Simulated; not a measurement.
# SiC(111) slab, H on both faces (200 atoms): a short ab initio trajectory, part 2 of 2

Aim: follow SiC(111) slab, H on both faces (200 atoms) for a short time with forces from DFT, then look at structure and electrons in the last frame.

Kohn-Sham DFT, r2SCAN+D3(BJ), PAW (set soft_2), plane waves.

The cell: 75 Si, 75 C and 50 H. Sampling is at Γ alone, for a cell whose shortest periodic width is 13 Å.

So far. Step 3 (Dynamics started at 600 K): Over the second half of 30 fs the temperature averages 324 K, falling from about 350 to 290 K (means over the first and last quarter of that half). The conserved energy stays within 0.089 meV/atom, peak to peak. From first frame to last H has the largest mean square displacement, 0.053 Å² at the end; the farthest move is 0.48 Å. The mean temperature of 324 K lies well off the 600 K of the input, so the thermostat hasn't yet brought the run to equilibrium.

## (4) Structure statistics late in the run

The g(r) is a mean over the second half; what follows it is taken at the last frame.

Bonds before and after, by the cutoffs listed below:

| pair | bonds before | bonds after | mean before (Å) | mean after (Å) | spread before (Å) | spread after (Å) |
| --- | --- | --- | --- | --- | --- | --- |
| C-Si | 275 | 275 | 1.889 | 1.884 | 0.029 | 0.050 |
| C-H | 25 | 25 | 1.098 | 1.115 | 0.024 | 0.035 |
| Si-H | 25 | 25 | 1.473 | 1.469 | 0.022 | 0.037 |

Mean of 17 frames; normalised to the volume that the atoms fill. Pair distribution functions g(r), in bins of 0.2 Å:

```
r (Å)  total   C-C  C-Si   C-H  Si-Si  Si-H   H-H
 1.00   0.35  0.00  0.00  1.87   0.00  0.00  0.00
 1.20   0.51  0.00  0.00  2.71   0.00  0.00  0.00
 1.40   0.28  0.00  0.00  0.00   0.00  1.50  0.00
 1.60   0.19  0.00  0.00  0.00   0.00  1.01  0.00
 1.80   2.32  0.00  8.22  0.00   0.00  0.01  0.00
 2.00   0.96  0.00  3.40  0.00   0.00  0.00  0.00
 2.20   0.03  0.00  0.02  0.00   0.00  0.12  0.00
 2.40   0.40  0.00  0.00  0.01   0.00  2.12  0.03
 2.60   0.27  0.00  0.00  0.70   0.00  0.60  0.37
 2.80   0.41  0.07  0.00  1.43   0.05  0.00  1.98
 3.00   2.44  7.83  0.00  0.38   7.32  0.05  3.82
 3.20   1.82  4.01  0.00  1.63   4.42  0.60  3.36
 3.40   0.76  0.01  0.78  1.13   0.06  1.42  0.90
 3.60   1.90  0.00  6.14  0.11   0.00  0.73  0.26
 3.80   0.40  0.00  0.87  0.27   0.00  0.57  0.03
 4.00   0.32  0.00  0.00  1.19   0.00  0.52  0.00
 4.20   0.34  0.71  0.00  0.47   0.65  0.31  0.00
 4.40   0.64  1.61  0.00  0.12   1.60  0.88  0.00
 4.60   0.51  0.06  1.34  0.02   0.12  0.58  0.00
 4.80   1.00  0.00  3.04  0.37   0.00  0.37  0.09
 5.00   0.44  0.03  0.11  1.26   0.01  0.79  0.36
 5.20   0.96  2.26  0.00  0.95   2.06  0.57  1.07
 5.40   1.58  3.98  0.11  0.80   4.15  0.92  1.31
 5.60   0.94  0.07  2.27  0.47   0.11  0.80  0.69
 5.80   0.46  0.00  0.91  0.81   0.01  0.21  0.26
 6.00   0.40  0.61  0.01  0.64   0.49  0.39  0.80
 6.20   0.95  1.71  0.22  0.65   1.78  1.11  1.05
 6.40   1.17  0.06  2.77  0.81   0.09  1.02  0.49
```

Bonds by pair of elements; cutoffs follow the first minimum of g(r), held within bounds set by covalent radii, and pairs that aren't listed don't count as bonded (cutoffs were set anew for this text, so counts can differ from the run's own analysis):

| pair A-B | cutoff (Å) | bonds | mean length (Å) | spread (Å) | shortest (Å) | B about A | A about B |
| --- | --- | --- | --- | --- | --- | --- | --- |
| C-Si | 2.28 | 275 | 1.88 | 0.05 | 1.73 | 3.67 | 3.67 |
| C-H | 1.34 | 25 | 1.11 | 0.035 | 1.05 | 0.333 | 0.5 |
| Si-H | 1.78 | 25 | 1.47 | 0.037 | 1.35 | 0.333 | 0.5 |

How many atoms have how many bonded neighbours:

```csv
element,mean,1,4
C,4,0,75
H,1,50,0
Si,4,0,75
```

Bond angles (no mean is given where the spread exceeds 20°):

```csv
angle,count,mean (°),spread (°)
Si-C-Si,375,110,3.3
C-Si-C,375,110,3.3
H-C-Si,75,108,5.8
C-Si-H,75,109,5.4
```

For some of the pairs, g(r) has its first main peak near 3.07 Å (C-C), 1.88 Å (C-Si), 1.10 Å (C-H), 3.07 Å (Si-Si), 1.51 Å (Si-H) and 3.07 Å (H-H). Counting bonds as in the table, all C atoms have 4, all H atoms have 1 and all Si atoms have 4 bonded neighbours. The Si-C-Si angle averages 110° with a spread of 3°.

## (5) Single point at the last frame

The last frame is solved again with fuller output, to read the electronic structure of a thermally displaced geometry.

Contents of input.yaml:

```yaml
crystal:
  lattice:
    - [15.41493, 0.0, 0.0]
    - [7.70746, 13.34972, 0.0]
    - [0.0, 0.0, 18.23381]
  atoms:
    - { symbol: Si, position: [0.13418, 0.13341, 0.36769] }
    - { symbol: C, position: [0.20228, 0.00097, 0.33661] }
    - { symbol: Si, position: [0.07087, 0.06433, 0.51188] }
    - { symbol: C, position: [0.13814, 0.12544, 0.4692] }
    - { symbol: Si, position: [0.99705, 0.00494, 0.64682] }
    - { symbol: C, position: [0.06503, 0.06769, 0.61559] }
    - { symbol: Si, position: [0.13568, 0.33183, 0.37338] }
    - { symbol: C, position: [0.20551, 0.19983, 0.33722] }
    - { symbol: Si, position: [0.06516, 0.26015, 0.50325] }
    - { symbol: C, position: [0.13553, 0.32991, 0.47665] }
    - { symbol: Si, position: [0.99867, 0.20068, 0.64329] }
    - { symbol: C, position: [0.06868, 0.25939, 0.60722] }
    - { symbol: Si, position: [0.13425, 0.52718, 0.36053] }
    - { symbol: C, position: [0.20595, 0.39063, 0.33172] }
    - { symbol: Si, position: [0.06484, 0.47429, 0.50618] }
    - { symbol: C, position: [0.14079, 0.53168, 0.47052] }
    - { symbol: Si, position: [0.0006, 0.39791, 0.6378] }
    - { symbol: C, position: [0.06212, 0.47036, 0.609] }
    - { symbol: Si, position: [0.1302, 0.73376, 0.36913] }
    - { symbol: C, position: [0.1957, 0.60034, 0.33169] }
    - { symbol: Si, position: [0.0767, 0.66098, 0.50797] }
    - { symbol: C, position: [0.1321, 0.73618, 0.47028] }
    - { symbol: Si, position: [0.99728, 0.60085, 0.64615] }
    - { symbol: C, position: [0.07609, 0.65795, 0.61155] }
    - { symbol: Si, position: [0.13262, 0.93517, 0.37257] }
    - { symbol: C, position: [0.20077, 0.79523, 0.3389] }
    - { symbol: Si, position: [0.0653, 0.86534, 0.5059] }
    - { symbol: C, position: [0.12696, 0.93588, 0.47519] }
    - { symbol: Si, position: [0.00206, 0.79954, 0.6477] }
    - { symbol: C, position: [0.06861, 0.8731, 0.61303] }
    - { symbol: Si, position: [0.34084, 0.12556, 0.36577] }
    - { symbol: C, position: [0.40542, 0.99388, 0.3383] }
    [... 162 atom lines left out ...]
    - { symbol: H, position: [2.0e-05, 0.40288, 0.28185] }
    - { symbol: H, position: [0.80431, 0.40904, 0.71501] }
    - { symbol: H, position: [0.99058, 0.61254, 0.27065] }
    - { symbol: H, position: [0.80508, 0.59858, 0.7215] }
    - { symbol: H, position: [0.01086, 0.79671, 0.2708] }
    - { symbol: H, position: [0.82098, 0.8069, 0.72545] }
kpoints:
  mp_grid: { grid: [1, 1, 1] }
hamiltonian:
  xc: r2scan
  dispersion: d3bj
scf:
  occupations: { method: fixed }
output:
  forces: true
  populations: true
  dos:
    method: { smearing: { sigma: 0.1 } }
    de: 0.1
    projected:
      site_lists:
        C: [C]
        H: [H]
        Si: [Si]
        hydrogen: [150, 151, 152, 153, 154, 155, 156, 157, 158, 159, 160, 161, 162, 163, 164, 165, 166, 167, 168, 169, 170, 171, 172, 173, 174, 175, 176, 177, 178, 179, 180, 181, 182, 183, 184, 185, 186, 187, 188, 189, 190, 191, 192, 193, 194, 195, 196, 197, 198, 199]
  eigenvalues: true
  write_density: true
  write_potential: true
  volumetric_format: npy
```

The run is started by

```console
dft run input.yaml --threads 8 --pin off --max-ram 15872MiB --backend cpu --events-out ev --progress --plain --runs-dir out
```

Numbers of over 12 decimals in the logs are rounded to 6 here.

Output:

```text
[...]
Crystal: 200 atoms, lattice volume = 3752.245 Å³
Basis set: ecut = 500 eV, 95299 PW (Γ), exchange–correlation on 480×480×540 points (64 copies of the dense FFT grid, shifted against one another)
Bands: 525, of which v1, the nominal top of the filled ones, is band 325 counted from 1 (324 counted from 0)
Symmetry: 1 space group operations
[...]
k-points: 1
[...]
SCF iter   1: F=—  HF=-67649.990680 eV  |F-HF|=—  |Δ(HF+E_count)|=         —  Δρ=5.57e-3  dr2=3.22e0  dr2_τ=1.54e1  ethr=1.77e-3  ⟨swp⟩=5.0  Hψ=2265  notcnv=0  defer=194
[...]
SCF iter   9: F=-67651.583696 eV  HF=-67651.583696 eV  |F-HF|=1.00e-8  |Δ(HF+E_count)|=   3.73e-7  Δρ=7.44e-7  dr2=3.77e-8  dr2_τ=2.63e-9  ethr=1.54e-11  ⟨swp⟩=35.0  Hψ=7086  notcnv=0
SCF 1 converged in 9 iterations: F = -67651.583696 eV  dr2 = 3.77e-8
[...]
WARN: The output density's exchange-correlation potential varies sharply where the density is thin. Do not read a vacuum level from v_tot or v_xc, or from such a field of the output density. On a cell that repeats whose density bears no net charge and no dipole along the vacuum's axis use v_es (v_loc + v_h of the components); [...]
SCF converged after 9 iterations
Free energy (F): -67651.583696 eV
[...]
Internal energy: -67651.583696 eV  (E = F + TS)
E sigma→0 (E₀):  -67651.583696 eV
Fermi energy:    1.113993 eV
[...]
--- Forces (eV/Å), atoms counted from 1 ---
  atom   1  Si     0.47451300     0.02766318    -0.53395619
  atom   2  C     -1.06859484    -0.75775631    -0.05888082
  atom   3  Si    -1.20801374     0.73099478    -1.36605939
  atom   4  C      0.01517099     1.02945865     1.51527419
  atom   5  Si     0.30205841    -0.80764720    -0.54607595
  atom   6  C      0.75524065    -0.12475282    -0.83124077
  atom   7  Si     0.26429266    -0.46793455     0.13059377
  atom   8  C     -1.33357684    -0.04016449     0.04335814
  atom   9  Si     1.83276154     0.05159746     0.79600027
  atom  10  C     -0.82263504     1.14185872    -0.46779503
  atom  11  Si     0.45184150     0.02513687    -0.00692979
  atom  12  C     -0.75298475     1.58244682    -0.73052820
  atom  13  Si     0.16561698     1.40176565     1.00438543
  atom  14  C     -1.41345428     1.29555714     0.88311179
[...]
atom 199  H     -0.41697811    -0.01439125     1.49071977
  atom 200  H     -0.50162339    -0.43610944     1.35851307
  max |Σ_I F_I| component: 2.73e-5 eV/Å
--- Band table (eV) ---
[...]
--- Löwdin populations: 200 sites ---
  site symbol       q [e]
     0     Si      2.8524
     1      C      4.9539
     2     Si      2.9009
[...]
199      H      1.0868
  spilling = 0.011560 (of n_electrons = 650.000000)
```

The job ended after 2.2 min (8 threads of Arm Neoverse V1, shared host; peak memory 11 GiB).

The program notes that the exchange-correlation potential is rough where the density is thin.

Read from the output:

| Item | Value |
| --- | --- |
| free energy | -67651.5837 eV |
| free energy per atom | -338.2579 eV/atom |
| SCF cycles | 9 |
| r.m.s. force component | 0.9391 eV/Å |
| longest force | 4.42 eV/Å |
| Fermi energy | 1.114 eV |
| gap (highest filled to lowest empty level) | 2.643 eV |
| spilling of the projection | 0.01156 |

Length of the force by element:

```csv
element,coordination,atoms,mean length of the force (eV/Å),spread,least,most
C,all,75,1.65,0.795,0.356,4.42
H,all,50,0.841,0.604,0.129,3.35
Si,all,75,1.55,0.757,0.124,3.87
```

Löwdin charges by element (they lack the spilled electrons, 0.038 e an atom on average):

```csv
element,coordination,atoms,mean charge (e),spread,least,most
C,all,75,-1.01,0.0294,-1.06,-0.949
H,all,50,0.0439,0.152,-0.125,0.222
Si,all,75,1.08,0.081,0.902,1.21
```

By region:

```
  region  atoms  mean length of the force (eV/Å)
    slab    150                             1.60
hydrogen     50                            0.841
```

Density of states as counts of states in windows of 1 eV (from the Fermi level), total and the larger projections:

```
from (eV)  to (eV)  total   C p  Si p  Si s  H s  hydrogen   C s
      -17      -16    0.5   0.0   0.0   0.2  0.0       0.0   0.2
      -16      -15   13.5   0.6   2.4   4.9  0.4       0.4   5.2
      -15      -14   16.5   0.9   3.5   4.5  0.9       0.9   6.6
      -14      -13   34.3   2.2   8.7   7.4  1.3       1.3  14.5
      -13      -12   39.7   1.8  10.1   6.0  2.2       2.2  19.3
      -12      -11   45.6   1.5  13.5   3.5  2.3       2.3  24.5
      -11       -9    0.0   0.0   0.0   0.0  0.0       0.0   0.0
       -9       -8   24.9  11.1   4.6   6.5  1.7       1.7   0.8
       -8       -7   60.2  28.1   8.3  17.1  3.6       3.6   2.6
       -7       -6   39.4  17.4   5.8   6.0  5.3       5.3   4.3
       -6       -5   41.0  21.5  11.0   2.7  3.4       3.4   2.0
       -5       -4   65.8  33.4  18.1   3.3  7.5       7.5   2.8
       -4       -3   78.9  42.6  23.0   2.9  7.4       7.4   2.1
       -3       -2   90.1  55.2  24.1   2.0  6.0       6.0   1.7
       -2       -1   72.2  49.8  15.0   0.3  5.1       5.1   0.6
       -1        0   26.7  21.3   3.8   0.0  0.7       0.7   0.1
        0        1    0.9   0.8   0.1   0.0  0.0       0.0   0.0
        1        2    0.0   0.0   0.0   0.0  0.0       0.0   0.0
        2        3   12.0   0.5   6.1   0.3  0.4       0.4   2.9
        3        4   11.8   1.7   5.1   0.3  0.6       0.6   1.7
        4        5   42.1   4.8  15.3   2.1  3.7       3.7   4.9
```

With fixed occupations the program's Fermi level is the highest filled level; weight inside the gap is the broadening of levels at its edges.

The levels nearest the highest filled one (over half full), pooled over k-points and spins:

| level less the highest filled one (eV) | occupation |
| --- | --- |
| -0.472 | 2 |
| -0.446 | 2 |
| -0.440 | 2 |
| -0.35 | 2 |
| -0.0176 | 2 |
| 0 | 2 |
| 2.64 | 0 |
| 2.69 | 0 |
| 2.75 | 0 |
| 2.78 | 0 |
| 2.83 | 0 |
| 2.87 | 0 |

Planar average of the electrostatic potential energy along the normal, with the Fermi level as zero, after a running mean with a triangular window 4 Å wide at its base:

```
height (Å)  potential energy (eV)
       0.0                   5.08
       0.5                   4.99
       1.1                   4.91
       1.5                   4.84
       2.0                   4.75
       2.6                   4.64
       3.1                   4.42
       3.6                   4.00
       4.2                   2.99
       4.6                   1.49
       5.1                  -1.27
       5.7                  -4.24
       6.2                  -6.57
       6.8                  -7.46
       7.3                  -7.38
       7.7                  -7.26
       8.2                  -7.37
       8.8                  -7.61
       9.3                  -7.61
       9.9                  -7.45
      10.4                  -7.36
      10.8                  -7.49
      11.3                  -7.51
      11.9                  -6.38
      12.4                  -3.87
      13.0                  -0.69
      13.5                   2.24
      13.9                   3.80
      14.5                   4.90
      15.0                   5.32
      15.5                   5.46
      16.1                   5.42
      16.6                   5.34
      17.0                   5.28
      17.6                   5.19
      18.1                   5.10
```

Electrostatic potential energy in the cb plane at fractional x = 0.000, with atoms of Si and C and H within 0.2 Å of it. With pseudopotentials it is smooth inside the atoms' cores, unlike the true potential.

Values in eV, 13 rows by 16 columns, each cell a mean:
```
  6   6   6   5   0 -15   2   3   1  -2 -20  -2   6   7   7   6
  6   6   6   5   4  -4   1   0  -4   2  -4   4   7   7   7   6
  6   6   6   4 -13 -33   3   5   3  -7 -41 -13   4   7   6   6
  6   6   6   5   4  -3   0   0   0   2  -4   4   6   7   6   6
  6   6   6   5  -4 -15   2   3   1  -2 -20  -1   6   7   6   6
  6   6   6   5  -6 -18   2   3   1  -6 -30 -11   5   7   6   6
  6   6   6   6   5  -2  -2  -2  -4   1   0   5   7   7   6   6
  6   6   6   5 -12 -29   0   4   3 -12 -33  -6   6   7   6   6
  6   6   6   5   4  -6   0   1   0  -3 -12  -2   6   7   6   6
  6   6   6   5   3  -7   0   0  -2  -1 -11   3   6   7   7   6
  6   6   6   5  -9 -29   1   4   2  -9 -37 -12   6   7   7   6
  6   6   6   6   5  -2  -3   0  -3   1  -1   5   7   7   6   6
  6   6   6   4 -10 -21   2   4   2  -5 -31  -9   5   7   6   6
```
Columns run along c (18.2 Å; values clipped at the 3rd and 97th percentile), rows up along b (15.4 Å). Atoms in or near the plane, at fractional coordinates: Si at (0.65, 0.00), Si at (0.64, 0.20), Si at (0.64, 0.40), Si at (0.65, 0.60), Si at (0.65, 0.80), C at (0.33, 0.00), C at (0.34, 0.20), C at (0.34, 0.40), C at (0.33, 0.61), C at (0.33, 0.80), H at (0.73, 0.00), H at (0.72, 0.21), H at (0.72, 0.38), H at (0.73, 0.60) and more.

Valence density in the cb plane at fractional x = 0.000, with atoms of Si and C and H within 0.2 Å of it. It is the smooth field of the valence electrons, not physical close to the nuclei.

Ten even steps from '0' (0.0 e/Å³) to '9' (1.7 e/Å³), each cell a mean:
```
00000000000135884100000000121124310000000000
00000000000001232101222111222100000000000000
00000000000000121111343111222100000000000000
00000000000013553100111000122111100000000000
00000000000378995100000000110135610000000000
00000000000124674100111000121123310000000000
00000000000000121112343101121100000000000000
00000000000001121112453101122100000000000000
00000000000134773100111000121122100000000000
00000000000378994100000000110147610000000000
00000000000012453100111101222122100000000000
00000000000000111112443111232100000000000000
00000000000001232111332111232100000000000000
00000000000135786200010001221121000000000000
00000000000168997200000000110258300000000000
00000000000011343100111001222123100000000000
00000000000000111112353111222100000000000000
00000000000001232111232111232110000000000000
00000000000156896200000000111136410000000000
00000000000146896200000000111134300000000000
00000000000001233111222101232110000000000000
00000000000000111112343111232100000000000000
00000000000012343111221101232111000000000000
00000000000477995100000000110136510000000000
```
Columns run along c (18.2 Å), rows up along b (15.4 Å). Atoms in or near the plane, at fractional coordinates: Si at (0.65, 0.00), Si at (0.64, 0.20), Si at (0.64, 0.40), Si at (0.65, 0.60), Si at (0.65, 0.80), C at (0.33, 0.00), C at (0.34, 0.20), C at (0.34, 0.40), C at (0.33, 0.61), C at (0.33, 0.80), H at (0.73, 0.00), H at (0.72, 0.21), H at (0.72, 0.38), H at (0.73, 0.60) and more.

Mean Löwdin charges: C -1.01, H +0.04, Si +1.08 e (they miss 1.2 % of the electrons, so they add up to more than the cell's charge). The largest share in the top eV of filled states is C p (82 % of the projected weight), and in the lowest eV of empty states Si p (60 % of the projected weight). The potential slopes across the vacuum by 0.16 eV/Å: the slab bears a dipole, and with periodic images along the normal there is no flat vacuum level to read.

Local excerpt of 8 atoms (numbers count through the whole input) about C108, which bears the longest force; x, y, z are measured from there.

| atom | x | y | z | distance (Å) | bonds | Löwdin charge (e) | Fx | Fy | Fz (eV/Å) |
| --- | --- | --- | --- | --- | --- | --- | --- | --- | --- |
| C108 | 0.00 | 0.00 | 0.00 | 0.00 | 4 | -1.02 | 0.71 | -4.09 | -1.51 |
| Si113 | -0.05 | 1.67 | 0.47 | 1.73 | 4 | 0.99 | 1.48 | 2.81 | 1.46 |
| Si107 | -1.53 | -1.00 | 0.61 | 1.92 | 4 | 0.99 | 0.27 | 1.56 | -0.68 |
| Si105 | 0.10 | -0.08 | -1.93 | 1.93 | 4 | 1.13 | -0.69 | 1.11 | 0.15 |
| Si137 | 1.63 | -1.03 | 0.40 | 1.97 | 4 | 0.96 | -0.36 | 1.57 | 0.39 |
| H196 | 1.73 | -0.86 | 1.84 | 2.67 | 1 | -0.11 | -0.03 | -0.41 | 0.85 |
| H188 | 0.06 | 1.82 | 2.00 | 2.70 | 1 | -0.13 | -0.21 | -0.07 | -0.56 |
| H186 | -1.77 | -0.93 | 2.05 | 2.86 | 1 | -0.11 | 0.48 | -0.23 | 0.61 |

The column of bonds counts only the pairs C-Si within 2.28 Å, C-H within 1.34 Å, Si-H within 1.78 Å; other neighbours, such as metal atoms beside each other in a compound, aren't counted, and periodic images can show an atom twice.

## (6) Outcome

```yaml
mean_temperature_second_half: 323.7 K
temperature_swing_second_half: 24.63 K
slope_of_the_conserved_energy_against_time_by_least_squares: 0.4207 meV/atom/ps
free_energy_per_atom: -338.2579 eV/atom
r_m_s_force_component: 0.9391 eV/Å
spacing_of_highest_filled_and_lowest_empty_level: 2.643 eV
wall_time_of_the_3_dft_runs: 50 min
```

Over the second half of 30 fs the temperature averages 324 K, falling from about 350 to 290 K (means over the first and last quarter of that half). The conserved energy stays within 0.089 meV/atom, peak to peak. The mean temperature of 324 K lies well off the 600 K of the input, so the thermostat hasn't yet brought the run to equilibrium. The run spans 0.03 ps, too short for its means to be equilibrium values. Counting bonds as in the table, all C atoms have 4, all H atoms have 1 and all Si atoms have 4 bonded neighbours. Between filled and empty levels lie 2.64 eV at Γ alone; the mesh holds the band edges only if they fold onto it, so the gap at this level can be narrower or closed, and states at the surface or the caps may set it.

Caveats: The slab bears a dipole and has periodic images along its normal, so a spurious field crosses the vacuum.

[Logs are printed without paths, hosts, clocks, repeated set-up lines and the standing remarks that a program may print on its own settings, such as how far it seeks lower states.]

[Hosts, paths, dates, database ids (printed as entryN), source tags and the programs' standing remarks are cut or masked in the printed files.]
